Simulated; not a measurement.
## What NaNF6 (built on the sites of a database entry of NaSbF6) distorts into

Which phase does NaNF6 (built on the sites of a database entry of NaSbF6) fall into along its unstable mode, and how much energy does it gain?

Calculated with an electronic-structure code; DFT PBEsol, scalar-relativistic, plane waves, PAW.

Report form: the programs' logs are mostly left out.

The structure was built from a prototype and need not be the compound's stable phase.

### Step 1. Starting point

Symmetry: Fm-3m, No. 225, cubic system. Conventional cell: a = 7.777 Å, b = 7.777 Å, c = 7.777 Å, α = 90.00°, β = 90.00°, γ = 90.00°. Nearest to Na lie 6 F at 2.33 Å. N has 6 F at 1.55 Å nearest. Nearest to F lie 1 N at 1.55 Å and 1 Na at 2.33 Å. Farther neighbours and most contacts between anions are not listed.

### Step 2. The dispersion

The cell comes from relaxations at this level that are not shown. Stability and thermal properties need the whole zone. Linear response on a 2×2×2 q mesh gives force constants as far as a supercell of that size would, and the tensors from the zone-centre run are typed in so that the long-range dipole term is interpolated apart.

Contents of input.yaml:

```yaml
crystal:
  lattice:
    - [0.0, 3.8883187031, 3.8883187031]
    - [3.8883187031, 0.0, 3.8883187031]
    - [3.8883187031, 3.8883187031, 0.0]
  atoms:
    - { symbol: Na, position: [0.5, 0.5, 0.5] }
    - { symbol: "N", position: [0.0, 0.0, 0.0] }
    - { symbol: F, position: [0.8001369953, 0.1998630047, 0.1998630047] }
    - { symbol: F, position: [0.1998630047, 0.8001369953, 0.1998630047] }
    - { symbol: F, position: [0.1998630047, 0.8001369953, 0.8001369953] }
    - { symbol: F, position: [0.8001369953, 0.1998630047, 0.8001369953] }
    - { symbol: F, position: [0.1998630047, 0.1998630047, 0.8001369953] }
    - { symbol: F, position: [0.8001369953, 0.8001369953, 0.1998630047] }
kpoints:
  mp_grid: { grid: [6, 6, 6] }
hamiltonian:
  xc: pbesol
scf:
  occupations: { method: fixed }
output:
  eigenvalues: true
phonons:
  method: dfpt
  qmesh: [2, 2, 2]
  temperatures: { t_max: 1000, t_step: 50 }
  qpath:
    path:
      - [[0.0, 0.0, 0.0], [0.5, 0.0, 0.5], [0.625, 0.25, 0.625]]
      - [[0.375, 0.375, 0.75], [0.0, 0.0, 0.0], [0.5, 0.5, 0.5], [0.5, 0.25, 0.75], [0.5, 0.0, 0.5]]
    npoints: 10
  non_analytic_term:
    high_frequency_dielectric_tensor: [[1.9293, 0.0, 0.0], [0.0, 1.9293, 0.0], [0.0, 0.0, 1.9293]]
    born_effective_charges:
      - { species: Na, tensor: [[1.2919, 0.0, 0.0], [0.0, 1.2919, 0.0], [0.0, 0.0, 1.2919]] }
      - { species: "N", tensor: [[3.3514, 0.0, 0.0], [0.0, 3.3514, 0.0], [0.0, 0.0, 3.3514]] }
      - { species: F, tensor: [[-1.6037, 0.0, 0.0], [0.0, -0.359, 0.0], [0.0, 0.0, -0.359]] }
      - { species: F, tensor: [[-0.359, 0.0, 0.0], [0.0, -1.6037, 0.0], [0.0, 0.0, -0.359]] }
      - { species: F, tensor: [[-1.6037, 0.0, 0.0], [0.0, -0.359, 0.0], [0.0, 0.0, -0.359]] }
      - { species: F, tensor: [[-0.359, 0.0, 0.0], [0.0, -1.6037, 0.0], [0.0, 0.0, -0.359]] }
      - { species: F, tensor: [[-0.359, 0.0, 0.0], [0.0, -0.359, 0.0], [0.0, 0.0, -1.6037]] }
      - { species: F, tensor: [[-0.359, 0.0, 0.0], [0.0, -0.359, 0.0], [0.0, 0.0, -1.6037]] }
    source: "zone-centre run at this cell"
```

Launch:

```sh
$ dft run input.yaml --threads 8 --pin off --max-ram 14336MiB --backend cpu --events-out ev --progress --plain --runs-dir out
```

It took 60 s on 8 threads of Arm Neoverse V2, shared host; peak memory 1.4 GiB; 7.4 min of CPU time.

Numbers from this step:

```
gap on the k-mesh                                       : 1.878 eV
volume per atom                                         : 14.70 Å³
sum-rule residual before enforcement                    : 2.46e-4 eV/Å²
lowest frequency on the path                            : -69.87 cm⁻¹
point group                                             : m-3m
highest frequency on the path or at a solved wavevector : 783.5 cm⁻¹
highest optical mode at the zone centre (no LO-TO term) : 691.2 cm⁻¹
lowest optical zone-centre mode                         : -69.87 cm⁻¹
lowest mode on the q mesh (acoustic modes at Γ apart)   : -69.87 cm⁻¹
```

Frequencies (cm⁻¹) solved at each irreducible wavevector; negative means imaginary. Frequencies by wavevector, by row:

```
q in reciprocal lattice units  star  mode 1  mode 2  mode 3  mode 4  mode 22  mode 23  mode 24
                        0 0 0     1   -69.9   -69.9   -69.9       0    691.2    691.2    691.2
                     0 0 -0.5     4   -69.4   -69.4   -67.5      42    676.2    676.2    781.4
                  0 -0.5 -0.5     3   -69.6   -63.8   -63.8   -15.1    696.6    696.6    715.9
```

Interpolated from a 2×2×2 q mesh, with the LO-TO term (at Γ the limit along the path; where Γ stands inside the path, tables give the limit on arrival). The phonon branches at the labelled points (cm⁻¹):

```
    point  branch 1  branch 2  branch 3  branch 4  branch 21  branch 22  branch 23  branch 24
        Γ       -70       -70       -70         0        617        691        691        784
  halfway       -70       -68       -68         5        617        695        695        751
        X       -70       -64       -64       -15        616        697        697        716
  halfway       -70       -64       -64       -12        616        694        702        714
        U       -69       -66       -65         2        617        686        709        716
jump to K       -69       -66       -65         2        617        686        709        716
  halfway       -69       -69       -68         9        618        677        697        768
        Γ       -70       -70       -70         0        617        691        691        784
  halfway       -70       -70       -69        33        618        684        684        782
        L       -69       -69       -68        42        618        676        676        781
  halfway       -69       -68       -66        44        617        681        691        750
        W       -68       -68       -64         4        617        700        705        705
  halfway       -69       -65       -64       -10        617        698        699        712
        X       -70       -64       -64       -15        616        697        697        716
```

Symmetry leaves 3 wavevectors to solve. The lowest mode among them, the acoustic zeros apart, lies at Γ and is imaginary, 69.9i cm⁻¹, so the energy falls along it.

### Step 3. The mode frozen in, largest atomic shift 0 Å

The mode followed lies at Γ with frequency 69.9i cm⁻¹ and is 3-fold degenerate, the softest among the wavevectors solved. At small amplitude the distorted cell has space group no. 12 by a symmetry search on the positions. The undistorted cell that holds it gives the zero of energy on the same k mesh.

input.yaml, the sections that differ from step 2:

```yaml
scf:
  occupations: { method: gaussian, width: 0.02 }
output:
  forces: true
  stress: true
  eigenvalues: true
# crystal, kpoints, hamiltonian: as in step 2
# phonons: removed
```

Elapsed: 0.65 s, on 8 threads; peak memory 0.49 GiB.

This step gave:

```yaml
pressure: 0.006614 GPa
energy_from_the_undistorted_cell: 0 meV/atom
```

At this level the gap is 1.88 eV on the k-mesh of the self-consistent run, which can miss the band edges.

### Step 4. The mode frozen in, largest atomic shift 0.32 Å

The atoms are moved along the unstable eigenvector, the largest shift by 0.32 Å, with the cell fixed.

input.yaml, the sections that differ from step 3:

```yaml
crystal:
  lattice:
    - [0.0, 3.8883187031, 3.8883187031]
    - [3.8883187031, 0.0, 3.8883187031]
    - [3.8883187031, 3.8883187031, 0.0]
  atoms:
    - { symbol: Na, position: [0.5, 0.5, 0.5] }
    - { symbol: "N", position: [0.0, 0.0, 0.0] }
    - { symbol: F, position: [0.8001369953, 0.2580563235, 0.1416696859] }
    - { symbol: F, position: [0.1707663453, 0.8292336547, 0.2289596641] }
    - { symbol: F, position: [0.1998630047, 0.7419436765, 0.8583303141] }
    - { symbol: F, position: [0.8292336547, 0.1707663453, 0.7710403359] }
    - { symbol: F, position: [0.2289596641, 0.1707663453, 0.7710403359] }
    - { symbol: F, position: [0.7710403359, 0.8292336547, 0.2289596641] }
# kpoints, hamiltonian, scf, output: as in step 3
```

Elapsed: 2 s, on 8 threads; peak memory 0.62 GiB; 14 s of CPU time.

Numbers from this step:

```
pressure                         : -2.177 GPa
gap on the k-mesh                : 1.684 eV
energy from the undistorted cell : -2.842 meV/atom
```

The energy, extrapolated to zero smearing, is -2.84 meV/atom against the undistorted cell.

The run ends at a pressure of -2.18 GPa, with forces up to 0.53 eV/Å.

### Step 5. Energy along the mode, all amplitudes (two of the runs are shown above)

An imaginary frequency means negative curvature, so the energy should fall and then rise again as anharmonic terms take over.

Numbers from this step:

- depth at the lowest point sampled: 2.842 meV/atom
- largest atomic shift at that point: 0.32 Å

Table of energy from the parent by largest atomic shift:

```
largest atomic shift (Å)  energy from the parent (meV/atom)
                   0.000                                  0
                   0.040                             -0.135
                   0.080                              -0.52
                   0.140                              -1.44
                   0.220                              -2.75
                   0.320                              -2.84
                   0.450                               4.19
```

Displacement at unit largest shift by atom:

```
atom   x (Å)   y (Å)   z (Å)   size
 Na1   0.000   0.000   0.000  0.000
  N2   0.000   0.000   0.000  0.000
  F3   0.000  -0.707   0.707  1.000
  F4   0.707   0.000   0.000  0.707
  F5   0.000   0.707  -0.707  1.000
  F6  -0.707   0.000   0.000  0.707
  F7  -0.707   0.000   0.000  0.707
  F8   0.707   0.000   0.000  0.707
```

The lowest of the steps tried is at 0.32 Å, 2.84 meV/atom below the parent; the bottom of the well need not coincide with a step.

### Step 6. Relaxing from the distorted cell

Starting from the lowest point found, all atoms and the cell are let go, so that strain and other modes of the same symmetry can join in.

input.yaml, as its differences from that of step 4:

```diff
@@ -19,3 +19,3 @@
 scf:
-  occupations: { method: gaussian, width: 0.02 }
+  occupations: { method: fixed }
 output:
@@ -24 +24,10 @@
   eigenvalues: true
+  write_density: true
+  write_potential: true
+  elf: true
+  volumetric_format: npy
+relax:
+  adjacent_minimum: "off"
+  f_tol: 0.002
+  max_steps: 120
+  cell: { stress_tol: 0.03 }
```

Wall time 2.5 min (8 threads); peak memory 0.68 GiB.

Step by step (22 of 72):

```
step  energy less that of the first step (eV)  largest force component (eV/Å)  pressure (GPa)  volume (Å³)
   1                                   0.0000                          0.5292           -2.18       117.58
   4                                  -0.2054                          0.1293           -0.20       108.72
   8                                  -0.2837                          0.0320           -0.03       105.00
  11                                  -0.3356                          0.2145           -0.90        98.21
  15                                  -0.3451                          0.0199           -0.05        98.33
  18                                  -0.3452                          0.0032            0.01        98.35
  21                                  -0.3457                          0.0031            0.00        98.29
  25                                  -0.3386                          0.0393            0.63        94.56
  28                                  -0.3410                          0.0064            0.05        95.50
  31                                  -0.3401                          0.0010            0.00        95.73
  35                                  -0.3362                          0.0025           -0.01        95.08
  38                                  -0.3362                          0.0049            0.05        94.91
  42                                  -0.3361                          0.0015            0.00        95.42
  45                                  -0.3374                          0.0016            0.00        95.86
  48                                  -0.3388                          0.0023            0.00        96.31
  52                                  -0.3401                          0.0015            0.00        96.77
  55                                  -0.3402                          0.0902           -0.33        97.08
  58                                  -0.3428                          0.0035            0.01        97.33
 62*                                  -0.3451                          0.0018            0.03        97.66
  65                                  -0.3436                          0.0006            0.01        98.22
  69                                  -0.3447                          0.0032            0.00        98.64
 72*                                  -0.3454                          0.0007            0.00        98.67
```

Relaxation steps marked * repeat the geometry before them on a plane-wave basis chosen anew for their cell, so energy and pressure can jump there. Other such steps can lie between the rows shown. Relaxation steps 7, 11, 13, 25, 27, 55 were tried and not accepted.

Forces are held to the 4 operations that the run works with; a distortion that breaks them can't arise in this run.

```
     cell as run  before  after   change
           a (Å)   5.499  5.806   +5.6 %
           b (Å)   5.499  4.687  -14.8 %
           c (Å)   5.499  5.467   -0.6 %
           α (°)   60.00  67.65  +12.8 %
           β (°)   60.00  57.92   -3.5 %
           γ (°)   60.00  51.73  -13.8 %
volume (Å³/atom)   14.70  12.33  -16.1 %
```

The atoms that moved most (Å, as changes of fractional coordinates times the final cell):

```
atom      dx      dy      dz  length
  F3  -0.129  -0.666   0.666   0.950
  F5   0.129   0.666  -0.666   0.950
  F7  -0.528   0.240  -0.309   0.657
  F4   0.528  -0.309   0.240   0.657
  F6  -0.528   0.309  -0.240   0.657
  F8   0.528  -0.240   0.309   0.657
```

The relaxed structure:

```cif
data_structure
_symmetry_space_group_name_H-M 'P 1'
_symmetry_Int_Tables_number 1
_cell_length_a 5.8061
_cell_length_b 4.6871
_cell_length_c 5.4667
_cell_angle_alpha 67.652
_cell_angle_beta 57.924
_cell_angle_gamma 51.730
_cell_volume 98.67
loop_
_atom_site_label
_atom_site_type_symbol
_atom_site_fract_x
_atom_site_fract_y
_atom_site_fract_z
_atom_site_occupancy
Na1 Na 0.50000 0.50000 0.50000 1
N2 N 0.00000 0.00000 0.00000 1
F3 F 0.80601 0.41763 0.97036 1
F4 F 0.06809 0.00536 0.24148 1
F5 F 0.19399 0.58237 0.02964 1
F6 F 0.93191 0.99464 0.75852 1
F7 F 0.31493 0.99464 0.75852 1
F8 F 0.68507 0.00536 0.24148 1
```

This step gave:

| Property | Result |
| --- | --- |
| pressure | 9.40e-5 GPa |
| gap on the k-mesh | 2.012 eV |
| volume per atom | 12.33 Å³ |

Electrostatic potential energy in the ac plane of the cell as run, not the conventional one, at fractional y = 0.005, with atoms of N and F within 0.2 Å of it. With pseudopotentials it is smooth inside the atoms' cores, unlike the true potential.

Values in eV, 15 rows by 16 columns, each cell a mean:
```
-45 -43 -15   1   5   7   8   8   8   8   8   8   6   2  -8 -37
-26 -30 -13 -18 -21  -5   7   8   8   8   8   8   4 -15 -23 -17
-13  -4  -4 -29 -43 -34 -10   7   8   8   8   8   2 -26 -42 -39
-30  -1   3 -15 -40 -43 -32   0   7   8   8   8   6 -16 -41 -44
-30  -3   6   3 -17 -35 -34  -7   6   7   7   7   7   2 -22 -38
-10   3   7   7   5  -5 -11   1   6   7   7   7   7   7   4  -8
  6   7   7   7   7   7   7   6   7   7   7   7   7   7   7   6
  7   7   7   7   7   7   7   7   7   7   7   7   7   7   7   7
  2   6   7   7   7   7   7   7   6   3   3   6   7   7   6   4
-28 -18   2   7   7   7   7   7   4 -20 -27 -13   4   6   5 -14
-41 -42 -21   4   7   8   8   7   5 -24 -42 -39 -18   3   4 -19
-38 -45 -36  -6   7   8   8   8   7  -7 -35 -44 -37  -8   1  -7
-18 -34 -32  -9   7   8   8   8   8   7  -9 -30 -34 -15 -12 -15
-34 -13  -7   2   7   8   8   8   8   8   7   1  -6  -7 -32 -43
-45 -34  -4   4   7   8   8   8   8   8   8   7   5  -1 -27 -45
```
Columns run along a (5.8 Å; values clipped at the 3rd and 97th percentile), rows up along c (5.5 Å). Atoms in or near the plane, at fractional coordinates: N at (0.00, 0.00), F at (0.07, 0.24), F at (0.93, 0.76), F at (0.31, 0.76), F at (0.69, 0.24).

ELF in the ac plane of the cell as run, not the conventional one, at fractional y = 0.005, with atoms of N and F within 0.2 Å of it. It is the smooth field of the valence electrons, not physical close to the nuclei.

Ten even steps from '0' (0.00) to '9' (0.84), each cell a mean:
```
4763321000013357
7777886200158977
6347789610048977
8417779830016976
9714998840002688
9831698620000147
4530145200000001
0000000001210121
6300000037861168
9752000168995169
8786200268788228
7699510059867525
7799720027998766
7766520002566686
3731000000000274
```
Columns run along a (5.8 Å), rows up along c (5.5 Å). Atoms in or near the plane, at fractional coordinates: N at (0.00, 0.00), F at (0.07, 0.24), F at (0.93, 0.76), F at (0.31, 0.76), F at (0.69, 0.24).

Valence density in the ac plane of the cell as run, not the conventional one, at fractional y = 0.005, with atoms of N and F within 0.2 Å of it. It is the smooth field of the valence electrons, not physical close to the nuclei.

Ten even steps from '_' (0 e/Å³) to '@' (11 e/Å³), each cell a mean:
```
::::__________________________..
........::..______________..::..
..____::****..____________--##==
--____..**@@==____________::##@@
--______::++--______________::++
..________....__________________
________________________________
________________________________
________________________________
--..______________..--..______..
####::____________::####::____..
==@@++..__________..**@@==..____
..----..____________..----..____
....________________________..::
::..________________________..::
```
Columns run along a (5.8 Å), rows up along c (5.5 Å). Atoms in or near the plane, at fractional coordinates: N at (0.00, 0.00), F at (0.07, 0.24), F at (0.93, 0.76), F at (0.31, 0.76), F at (0.69, 0.24).

The distorted start has space group C2/m; the relaxation ends in C2/m.

(Part 1 of 2 ends here.)

[Logs are printed without paths, hosts, clocks, repeated set-up lines and the standing remarks that a program may print on its own settings, such as how far it seeks lower states.]

[Hosts, paths, dates, database ids (printed as entryN), source tags and the programs' standing remarks are cut or masked in the printed files.]
